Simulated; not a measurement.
# Y2COF MXene bilayer, AA: dipole of the cell against applied field, fitted and tested on a withheld row

System: Y2COF MXene bilayer, AA, 2 F, 4 Y, 2 C and 2 O in the cell. Cell as run: a = 3.589, b = 3.589, c = 29.365 Å, angles 90.0, 90.0, 120.0°, 10 atoms. From the study “Y2COF MXene bilayer (AA) in a perpendicular field”.

Method: plane-wave DFT, PBE-D3(BJ), built-in PAW; response to a field along the normal, atoms held. The program's warnings: xc potential rough in thin density. There is no gap over 0.03 eV, with or without the field. For an open d or f shell that can be the fault of a semilocal functional without a Hubbard term. Spin-orbit coupling is left out.

The table, with one value held back:

```
applied field (V/Å)  dipole of the cell (e·Å)
              -0.25                   -0.2318
              -0.03                   -0.0701
                  0                   -0.0480
               0.03                   -0.0260
               0.15                         ?
               0.25                    0.1362
```

**Question.** Choose a law, fit it, and give the withheld dipole of the cell (applied field = 0.15 V/Å).

**Law.** In a weak field the induced dipole is proportional to the field, so the points should lie on a straight line whose intercept is the permanent dipole. In symbols, p = c0 + c1 F, with dipole of the cell in e·Å.

**Fit.** Least squares on 5 rows: the means are 0 for F and -0.04794 for the value; the sums about the means are Sxx = 0.1268 and Sxy = 0.093323. So c1 = Sxy/Sxx = 0.735986 and c0 = -0.04794 − c1 × 0 = -0.04794.

```
applied field (V/Å)  computed       fit  computed − fit
              -0.25   -0.2318  -0.23194         0.00014
              -0.03   -0.0701  -0.07002        -0.00008
                  0   -0.0480  -0.04794        -0.00006
               0.03   -0.0260  -0.02586        -0.00014
               0.25    0.1362   0.13606         0.00014
```

The slope, 0.736 e Å²/V, is the response of the cell; times 14.40 eV Å it is a polarisability volume α of 10.6 Å³. Over the cell's area of 11.15 Å², 4πα/A = 11.9 Å, which in a slab model is d (1 − 1/ε).

**Prediction.** At applied field = 0.15 V/Å the law predicts 0.06246 e·Å. The computed value is 0.0624 e·Å, within one unit of its last digit of the prediction. The row lies between fitted rows, so this is an interpolation. The miss is of the size of the rounding of the printed values.

Wall times in the study that this comes from, which may hold more runs than are used here (PBE-D3(BJ), spin-polarised, Y2COF, 10 atoms, k-mesh 18×18×1, cutoff 420 eV), all on 4 threads of Arm Neoverse V2, shared host:

| run | runs | wall time |
| --- | --- | --- |
| SCF, bands and DOS | 2 | 99 s to 1.7 min each |
| SCF and bands | 4 | 89 to 100 s each |

[Logs are printed without paths, hosts, clocks, repeated set-up lines and the standing remarks that a program may print on its own settings, such as how far it seeks lower states.]

[Hosts, paths, dates, database ids (printed as entryN), source tags and the programs' standing remarks are cut or masked in the printed files.]

[Maps of the electrostatic potential energy from the program leave out the sawtooth potential of an applied field or a dipole correction, so their vacuum need not be flat; planar profiles and work functions include it.]
